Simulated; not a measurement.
## The honeycomb GaP monolayer under a gate

Aim: charge, voltage and capacitance of the honeycomb GaP monolayer in a field-effect set-up.

Calculated with an electronic-structure code; plane-wave DFT, PBE-D3(BJ), built-in PAW.

### 1. Set-up

The cell holds 2 atoms: 1 P and 1 Ga. Its edges and angles: a = 3.900 Å, b = 3.900 Å, c = 31.800 Å, α = 90.0°, β = 90.0°, γ = 120.0°. Vacuum lies along c.

### 2. Relaxing the slab

The starting cell is a guess, so the in-plane lattice and the atoms are relaxed first, with the slab cut off from its images along the normal.

Contents of input.yaml:

```yaml
crystal:
  lattice:
    - [3.9, 0.0, 0.0]
    - [-1.95, 3.3774990748, 0.0]
    - [0.0, 0.0, 31.7999999994]
  atoms:
    - { symbol: P, position: [0.6666666667, 0.3333333333, 0.4937106918] }
    - { symbol: Ga, position: [0.3333333333, 0.6666666667, 0.5062893082] }
  periodic: [true, true, false]
kpoints:
  mp_grid: { grid: [12, 12, 1] }
hamiltonian:
  xc: pbe
  dispersion: d3bj
scf:
  occupations: { method: fermi_dirac, width: 0.05 }
  convergence: { dr2_threshold: 1.0e-09 }
relax:
  f_tol: 0.004
  max_steps: 90
  cell: {}
output:
  write_potential: true
  write_density: true
  volumetric_format: npy
```

The run is started by

```bash
> dft run input.yaml --threads 4 --pin off --max-ram 16384MiB --backend cpu --events-out ev --progress --plain --runs-dir out
```

Numbers of over 12 decimals in the logs are rounded to 6 here.

Log:

```text
Warning: relax.cell: scf.convergence.dr2_threshold = 1e-9 eV is looser than the 1.8491124255e-10 eV advised for a relaxation that steers and ends on the stress (1e-10 eV for each atom of the cell: 2, times the square of relax.cell.stress_2d_tol = 0.05 N/m over 10.4 Å (the atoms' height at the walk's start and 5 Å past either face), 4.808e-2 GPa, over a crystal's default 0.05). What an SCF threshold leaves in a stress goes as its square root, and in the free energy as the threshold itself, and one threshold admits the most on a small cell: [figures from the program's tests cut] Set scf.convergence.dr2_threshold to 1.8491124255e-10 eV or tighter. [rest of the remark cut]
Engine: dft, aarch64-unknown-linux-gnu
Pseudopotentials: kind: paw
Pseudopotential: P, paw, valence charge 5, recommended cutoff 420 eV (normal), P.paw
Pseudopotential: Ga, paw, valence charge 13, recommended cutoff 420 eV (normal), Ga.paw
Functional definition: PBE
  parameter kappa = 0.804
  parameter beta = 0.066725
  exchange = pbe_x(kappa = kappa, mu = beta*pi^2/3)
  correlation = pbe_c(beta = beta)
Crystal: 2 atoms, lattice volume = 418.877 Å³
Basis set: ecut = 420 eV, 8267 PW (Γ), exchange–correlation on 54×54×432 points (8 copies of the dense FFT grid, shifted against one another)
Bands: 13, of which v1, the nominal top of the filled ones, is band 9 counted from 1 (8 counted from 0)
Symmetry: 6 space group operations
Space group: P3m1 (ITA 156), of the structure as read, at distance tolerance 7.5e-5 Å
k-points: 19 of 144 (time reversal used)
Non-local potential: P, projectors of the file, l = 0: 2, l = 1: 2, l = 2: 2
Non-local potential: Ga, projectors of the file, l = 0: 2, l = 1: 2, l = 2: 3, l = 3: 1
PAW form: soft (Blöchl's): semilocal exchange-correlation on the pseudo side does not see the compensation charge
PAW one-centre angular grid: P, 110 points (default); XC on 64 Gauss nodes
PAW one-centre angular grid: Ga, 590 points (default); XC on 64 Gauss nodes
Initial density: superposition of atomic densities (neutral atoms: chi_scale 0, normalization atom), corrected by the library's trained network
Initial wavefunctions: pseudopotential atomic-orbital guess
Functional: x = pbe(κ = 0.804, μ = 0.219515), c = pbe(β = 0.066725)
SCF iter   1: F=—  HF=-4538.945216 eV  |F-HF|=—  |Δ(HF+E_count)|=         —  Δρ=1.20e-3  dr2=9.61e-3  ethr=1.77e-3  ⟨swp⟩=10.8  Hψ=2237  notcnv=0
preconditioner: auto → none  [insulator: Δε(μ)=1.603 eV  Ē_g=14.627 eV  σ=0.050 eV  W_gap=1.00  n_scr=16 (ndim 8)  ℏωp=7.7 eV  f_vac=0.839  D(μ)=0.00/eV (n_scr^D=0)  ε∞_Penn≈1.3]
SCF iter   2: F=—  HF=-4538.945193 eV  |F-HF|=—  |Δ(HF+E_count)|=   2.25e-5  Δρ=5.46e-4  dr2=3.69e-3  ethr=5.34e-5  ⟨swp⟩=3.7  Hψ=739  notcnv=0
SCF iter   3: F=—  HF=-4538.945373 eV  |F-HF|=—  |Δ(HF+E_count)|=   1.80e-4  Δρ=3.27e-4  dr2=2.28e-3  ethr=2.05e-5  ⟨swp⟩=3.8  Hψ=567  notcnv=0
SCF iter   4: F=—  HF=-4538.945228 eV  |F-HF|=—  |Δ(HF+E_count)|=   1.45e-4  Δρ=1.20e-4  dr2=9.10e-5  ethr=1.27e-5  ⟨swp⟩=2.4  Hψ=383  notcnv=0
SCF iter   5: F=—  HF=-4538.945316 eV  |F-HF|=—  |Δ(HF+E_count)|=   8.79e-5  Δρ=5.08e-5  dr2=1.01e-5  ethr=5.06e-7  ⟨swp⟩=3.4  Hψ=604  notcnv=0
SCF iter   6: F=—  HF=-4538.945338 eV  |F-HF|=—  |Δ(HF+E_count)|=   2.23e-5  Δρ=1.13e-5  dr2=3.50e-7  ethr=5.61e-8  ⟨swp⟩=3.3  Hψ=502  notcnv=0
SCF iter   7: F=—  HF=-4538.945359 eV  |F-HF|=—  |Δ(HF+E_count)|=   2.07e-5  Δρ=2.97e-6  dr2=2.33e-8  ethr=1.94e-9  ⟨swp⟩=2.9  Hψ=547  notcnv=0
SCF iter   8: F=—  HF=-4538.945359 eV  |F-HF|=—  |Δ(HF+E_count)|=   1.10e-7  Δρ=9.80e-7  dr2=3.49e-9  ethr=1.29e-10  ⟨swp⟩=2.8  Hψ=514  notcnv=0
SCF iter   9: F=-4538.945359 eV  HF=-4538.945359 eV  |F-HF|=9.67e-10  |Δ(HF+E_count)|=   5.82e-9  Δρ=1.72e-7  dr2=1.19e-10  ethr=5.56e-12  ⟨swp⟩=11.1  Hψ=1715  notcnv=0
SCF 1 converged in 9 iterations: F = -4538.945359 eV  dr2 = 1.19e-10
  greatest PAW one-centre occupation: 0.995 electrons in one spin orbital (limit 2), on the Ga atom at site 1 (counted from 0), in its partial waves of l = 2
relax step   1: F+E_penalty+E_count = -4538.94535932 eV  Δ(F+E_penalty+E_count) = +0.000e0 eV  max|allowed force component| = 3.139e-2 eV/Å  Δτ_max = 0.0000 Å  P = -0.473 N/m  Ω = 418.877 Å³  fix = [c, alpha, beta]  reactions: c +0.000 N/m  (9 SCF iters, accepted)
Crystal: 2 atoms, lattice volume = 416.777 Å³
Basis set: ecut = 420 eV, 8207 PW (Γ), exchange–correlation on 54×54×432 points (8 copies of the dense FFT grid, shifted against one another)
Initial density: handed on by an earlier stage of this run
Initial wavefunctions: those handed on with the density
iter 1 solved again at ethr=7.02e-7 eV; its pass at ethr=3.10e-3 eV (dr2=1.26e-4 eV) is discarded
SCF iter   1: F=—  HF=-4538.946881 eV  |F-HF|=—  |Δ(HF+E_count)|=         —  Δρ=1.37e-4  dr2=1.52e-4  ethr=7.02e-7  ⟨swp⟩=3.5  Hψ=1947  notcnv=0
preconditioner: auto → none  [insulator: Δε(μ)=1.706 eV  Ē_g=14.651 eV  σ=0.050 eV  W_gap=1.00  n_scr=16 (ndim 8)  ℏωp=7.7 eV  f_vac=0.837  D(μ)=0.00/eV (n_scr^D=0)  ε∞_Penn≈1.3]
SCF iter   2: F=—  HF=-4538.946836 eV  |F-HF|=—  |Δ(HF+E_count)|=   4.42e-5  Δρ=6.17e-5  dr2=4.38e-5  ethr=7.02e-7  ⟨swp⟩=3.1  Hψ=442  notcnv=0
SCF iter   3: F=—  HF=-4538.946839 eV  |F-HF|=—  |Δ(HF+E_count)|=   2.39e-6  Δρ=3.40e-5  dr2=2.63e-5  ethr=2.43e-7  ⟨swp⟩=2.8  Hψ=373  notcnv=0
SCF iter   4: F=—  HF=-4538.946835 eV  |F-HF|=—  |Δ(HF+E_count)|=   3.62e-6  Δρ=1.36e-5  dr2=7.11e-7  ethr=1.46e-7  ⟨swp⟩=2.0  Hψ=303  notcnv=0
SCF iter   5: F=—  HF=-4538.946854 eV  |F-HF|=—  |Δ(HF+E_count)|=   1.85e-5  Δρ=3.69e-6  dr2=4.92e-8  ethr=3.95e-9  ⟨swp⟩=3.1  Hψ=495  notcnv=0
SCF iter   6: F=—  HF=-4538.946854 eV  |F-HF|=—  |Δ(HF+E_count)|=   1.53e-8  Δρ=1.14e-6  dr2=4.40e-9  ethr=2.74e-10  ⟨swp⟩=2.6  Hψ=465  notcnv=0
SCF iter   7: F=-4538.946854 eV  HF=-4538.946854 eV  |F-HF|=2.30e-10  |Δ(HF+E_count)|=   3.87e-9  Δρ=2.25e-7  dr2=1.91e-10  ethr=5.56e-12  ⟨swp⟩=11.2  Hψ=1778  notcnv=0
SCF 2 converged in 7 iterations: F = -4538.946854 eV  dr2 = 1.91e-10
relax step   2: F+E_penalty+E_count = -4538.94685377 eV  Δ(F+E_penalty+E_count) = -1.494e-3 eV  max|allowed force component| = 2.073e-2 eV/Å  Δτ_max = 0.0006 Å  P = -0.242 N/m  Ω = 416.777 Å³  energy of the carried Pulay correction = +4.905e-5 eV  fix = [c, alpha, beta]  reactions: c -0.000 N/m  (7 SCF iters, accepted)
Crystal: 2 atoms, lattice volume = 414.686 Å³
Basis set: ecut = 420 eV, 8159 PW (Γ), exchange–correlation on 54×54×432 points (8 copies of the dense FFT grid, shifted against one another)
iter 1 solved again at ethr=7.01e-7 eV; its pass at ethr=3.10e-3 eV (dr2=1.26e-4 eV) is discarded
SCF iter   1: F=—  HF=-4538.947440 eV  |F-HF|=—  |Δ(HF+E_count)|=         —  Δρ=1.42e-4  dr2=1.52e-4  ethr=7.01e-7  ⟨swp⟩=3.7  Hψ=1978  notcnv=0
preconditioner: auto → none  [insulator: Δε(μ)=1.765 eV  Ē_g=14.669 eV  σ=0.050 eV  W_gap=1.00  n_scr=16 (ndim 8)  ℏωp=7.7 eV  f_vac=0.838  D(μ)=0.00/eV (n_scr^D=0)  ε∞_Penn≈1.3]
SCF iter   2: F=—  HF=-4538.947393 eV  |F-HF|=—  |Δ(HF+E_count)|=   4.68e-5  Δρ=5.77e-5  dr2=3.03e-5  ethr=7.01e-7  ⟨swp⟩=2.9  Hψ=433  notcnv=0
SCF iter   3: F=—  HF=-4538.947398 eV  |F-HF|=—  |Δ(HF+E_count)|=   5.70e-6  Δρ=3.19e-5  dr2=2.18e-5  ethr=1.68e-7  ⟨swp⟩=2.7  Hψ=377  notcnv=0
SCF iter   4: F=—  HF=-4538.947394 eV  |F-HF|=—  |Δ(HF+E_count)|=   4.87e-6  Δρ=1.43e-5  dr2=9.03e-7  ethr=1.21e-7  ⟨swp⟩=2.1  Hψ=302  notcnv=0
SCF iter   5: F=—  HF=-4538.947414 eV  |F-HF|=—  |Δ(HF+E_count)|=   2.03e-5  Δρ=3.84e-6  dr2=4.49e-8  ethr=5.02e-9  ⟨swp⟩=2.8  Hψ=466  notcnv=0
SCF iter   6: F=—  HF=-4538.947414 eV  |F-HF|=—  |Δ(HF+E_count)|=   2.36e-8  Δρ=1.01e-6  dr2=3.43e-9  ethr=2.49e-10  ⟨swp⟩=2.7  Hψ=467  notcnv=0
SCF iter   7: F=-4538.947414 eV  HF=-4538.947414 eV  |F-HF|=2.52e-10  |Δ(HF+E_count)|=   3.29e-9  Δρ=2.56e-7  dr2=2.22e-10  ethr=5.56e-12  ⟨swp⟩=11.1  Hψ=1735  notcnv=0
SCF 3 converged in 7 iterations: F = -4538.947414 eV  dr2 = 2.22e-10
relax step   3: F+E_penalty+E_count = -4538.94741396 eV  Δ(F+E_penalty+E_count) = -5.602e-4 eV  max|allowed force component| = 5.323e-3 eV/Å  Δτ_max = 0.0009 Å  P = +0.005 N/m  Ω = 414.686 Å³  energy of the carried Pulay correction = +9.814e-5 eV  fix = [c, alpha, beta]  reactions: c +0.000 N/m  (7 SCF iters, accepted)
[...]
relax step   4: F+E_penalty+E_count = -4538.94741995 eV  Δ(F+E_penalty+E_count) = -5.989e-6 eV  max|allowed force component| = 3.450e-3 eV/Å  Δτ_max = 0.0008 Å  P = +0.001 N/m  Ω = 414.762 Å³  energy of the carried Pulay correction = +9.635e-5 eV  fix = [c, alpha, beta]  reactions: c +0.000 N/m  (6 SCF iters, accepted)
Initial wavefunctions: pseudopotential atomic-orbital guess (no wavefunctions were taken with the density)
iter 1 solved again at ethr=7.58e-7 eV; its pass at ethr=3.10e-3 eV (dr2=1.36e-4 eV) is discarded
SCF iter   1: F=—  HF=-4538.947296 eV  |F-HF|=—  |Δ(HF+E_count)|=         —  Δρ=4.02e-6  dr2=1.89e-8  ethr=7.58e-7  ⟨swp⟩=4.1  Hψ=3135  notcnv=0
eigensolver tolerance schedule: the retry pair's looser diagonalisation over-reported the residual by 7229.00 of it (diagonalisation noise at an unbounded share of the residual, at the tolerance the schedule requests for it); recorded, not acted on — ethr = c·dr2/N_el stays at c = 1.0e-1
preconditioner: auto → none  [insulator: Δε(μ)=1.763 eV  Ē_g=14.667 eV  σ=0.050 eV  W_gap=1.00  n_scr=16 (ndim 8)  ℏωp=7.7 eV  f_vac=0.838  D(μ)=0.00/eV (n_scr^D=0)  ε∞_Penn≈1.3]
SCF iter   2: F=—  HF=-4538.947325 eV  |F-HF|=—  |Δ(HF+E_count)|=   2.91e-5  Δρ=2.58e-6  dr2=1.00e-8  ethr=1.05e-10  ⟨swp⟩=4.9  Hψ=783  notcnv=0
SCF iter   3: F=—  HF=-4538.947325 eV  |F-HF|=—  |Δ(HF+E_count)|=   9.84e-9  Δρ=7.18e-7  dr2=1.07e-8  ethr=5.57e-11  ⟨swp⟩=3.1  Hψ=458  notcnv=0
SCF iter   4: F=—  HF=-4538.947325 eV  |F-HF|=—  |Δ(HF+E_count)|=   1.23e-9  Δρ=4.18e-7  dr2=3.62e-9  ethr=5.57e-11  ⟨swp⟩=3.2  Hψ=449  notcnv=0
SCF iter   5: F=-4538.947325 eV  HF=-4538.947325 eV  |F-HF|=1.10e-10  |Δ(HF+E_count)|=  5.76e-10  Δρ=1.46e-7  dr2=1.79e-10  ethr=5.56e-12  ⟨swp⟩=13.9  Hψ=2471  notcnv=0
SCF 5 converged in 5 iterations: F = -4538.947325 eV  dr2 = 1.79e-10
relax step   5: F+E_penalty+E_count = -4538.94732519 eV  Δ(F+E_penalty+E_count) = +9.476e-5 eV  max|allowed force component| = 3.438e-3 eV/Å  Δτ_max = 0.0000 Å  P = +0.001 N/m  Ω = 414.762 Å³  fix = [c, alpha, beta]  reactions: c +0.000 N/m  stress off target by 9.80e-4 N/m on what of the cell is left free  SCF on the basis re-selected at this cell (its energy is not comparable with the rows above)  (5 SCF iters)
basis re-selected at this cell: Δ(F+E_penalty+E_count) = +9.476e-5 eV, ΔP = -0.000 N/m vs the last step (what re-selecting the basis moved, of the pressure what is left beyond the Pulay correction that the steps carried, after the strain that the cell walked since its last selection, with what the two solves' SCF thresholds leave and, on support functions, any second-order correction that the steps lacked; it is no m [...]
SCF converged after 5 iterations
Free energy (F): -4538.947325 eV
Harris-Foulkes:  -4538.947325 eV  (|F-HF|=1.10e-10)
Internal energy: -4538.947325 eV  (E = F + TS)
E sigma→0 (E₀):  -4538.947325 eV
Fermi energy:    -4.429666 eV
--- Per-component energies (eV) ---
  E_band       = -275.011079
  E_kinetic    = 184.167664
  E_local      = -18638.487052  (includes V_loc(G=0)·N_el)
  E_nonlocal   = 457.978303
  E_hartree    = 9127.733067
  E_xc         = -129.553475
  E_vxc        = -117.194538  (∫ρ·V_xc dr)
  E_paw        = -2557.159206  (= ΣΔE_a)
  E_vpaw       = -416.941793  (= ΣTr[D̂ρ^β])
  E_aug_tail   = -0.000112  (compensation charges beyond the density's cutoff)
  E_ewald      = 7016.631825
  E_disp       = -0.258339  (pairwise vdW)
  E_smearing   = -0.000000  (= −TS)
  E_closure    = 0.000000  (closes the sum)
  Σ components = -4538.947325   (vs F -4538.947325, Δ=0.00e0)
--- Forces (eV/Å), atoms counted from 1 ---
  atom   1  P      0.00000000    -0.00000000     0.00343523
  atom   2  Ga    -0.00000000     0.00000000    -0.00344031
  max |Σ_I F_I| component: 5.09e-6 eV/Å
--- 2D stress c σ (N/m, compression-positive) ---
        0.000980      -0.000000      -0.000000
       -0.000000       0.000980       0.000000
       -0.000000       0.000000       0.000000
  P = ½ c Tr σ = 0.0010 N/m
--- Band table (eV; the first three rows and the last of 19) ---
  k-point 0: bands = [... 5 lower, -16.3621, -7.6381, -5.7666, -5.7666, -3.5748, -1.5607, -0.4575, -0.4575]
  k-point 1: bands = [... 5 lower, -16.2904, -7.6054, -6.4449, -5.9068, -3.0030, -1.4729, -0.5171, -0.1945]
  k-point 2: bands = [... 5 lower, -16.0781, -7.9881, -7.1006, -6.2417, -2.4543, -1.3699, -0.1900, 0.0930]
  k-point 18: bands = [... 5 lower, -14.2926, -11.5221, -8.9340, -5.3375, -3.1534, 0.4045, 0.9199, 2.3651]
  the weakly bound empty levels are not read free of the cell's end (no_gap_told)
--- Relaxed structure (4 steps of the walk, 4 accepted, 1 SCFs on fresh bases) ---
  F+E_penalty+E_count = -4538.94732519 eV   max|allowed force component| = 3.438e-3 eV/Å   (the final SCF, on the basis selected at the relaxed cell)
  cell:  # Å, volume = 414.7620 Å³
    - [3.880794, 0.0, 0]
    - [-1.940397, 3.360866, 0]
    - [0, 0, 31.7999999994]
  atoms:
    - { symbol: P, position: [0.666667, 0.333333, 0.493746] }
    - { symbol: Ga, position: [0.333333, 0.666667, 0.506254] }
```

Wall time 13 s (4 threads of Arm Neoverse V1, shared host); peak memory 0.65 GiB.

The steps of the relaxation:

```tsv
step	energy less that of the first step (eV)	largest force component (eV/Å)	volume (Å³)
1	0.0000	0.0314	418.88
2	-0.0015	0.0207	416.78
3	-0.0021	0.0053	414.69
4	-0.0021	0.0034	414.76
5*	-0.0020	0.0034	414.76
```

Relaxation steps marked * repeat the geometry before them on a plane-wave basis chosen anew for their cell, so energy and pressure can jump there.

The run keeps the 6 symmetry operations that it works with, so distortions that break them were not tested.

```tsv
cell as run	before	after	change
a (Å)	3.900	3.881	-0.5 %
b (Å)	3.900	3.881	-0.5 %
```

The relaxed structure:

```xyz
2
Lattice="3.8808 0.0000 0.0000 -1.9404 3.3609 0.0000 0.0000 0.0000 31.8000" Properties=species:S:1:pos:R:3
P     1.9404    1.1203   15.7011
Ga    0.0000    2.2406   16.0989
```

The lattice constant a goes from 3.900 to 3.881 Å.

(Part 1 of 4 ends here.)

[Logs are printed without paths, hosts, clocks, repeated set-up lines and the standing remarks that a program may print on its own settings, such as how far it seeks lower states.]

[Hosts, paths, dates, database ids (printed as entryN), source tags and the programs' standing remarks are cut or masked in the printed files.]

[Maps of the electrostatic potential energy from the program leave out the sawtooth potential of an applied field or a dipole correction, so their vacuum need not be flat; planar profiles and work functions include it.]
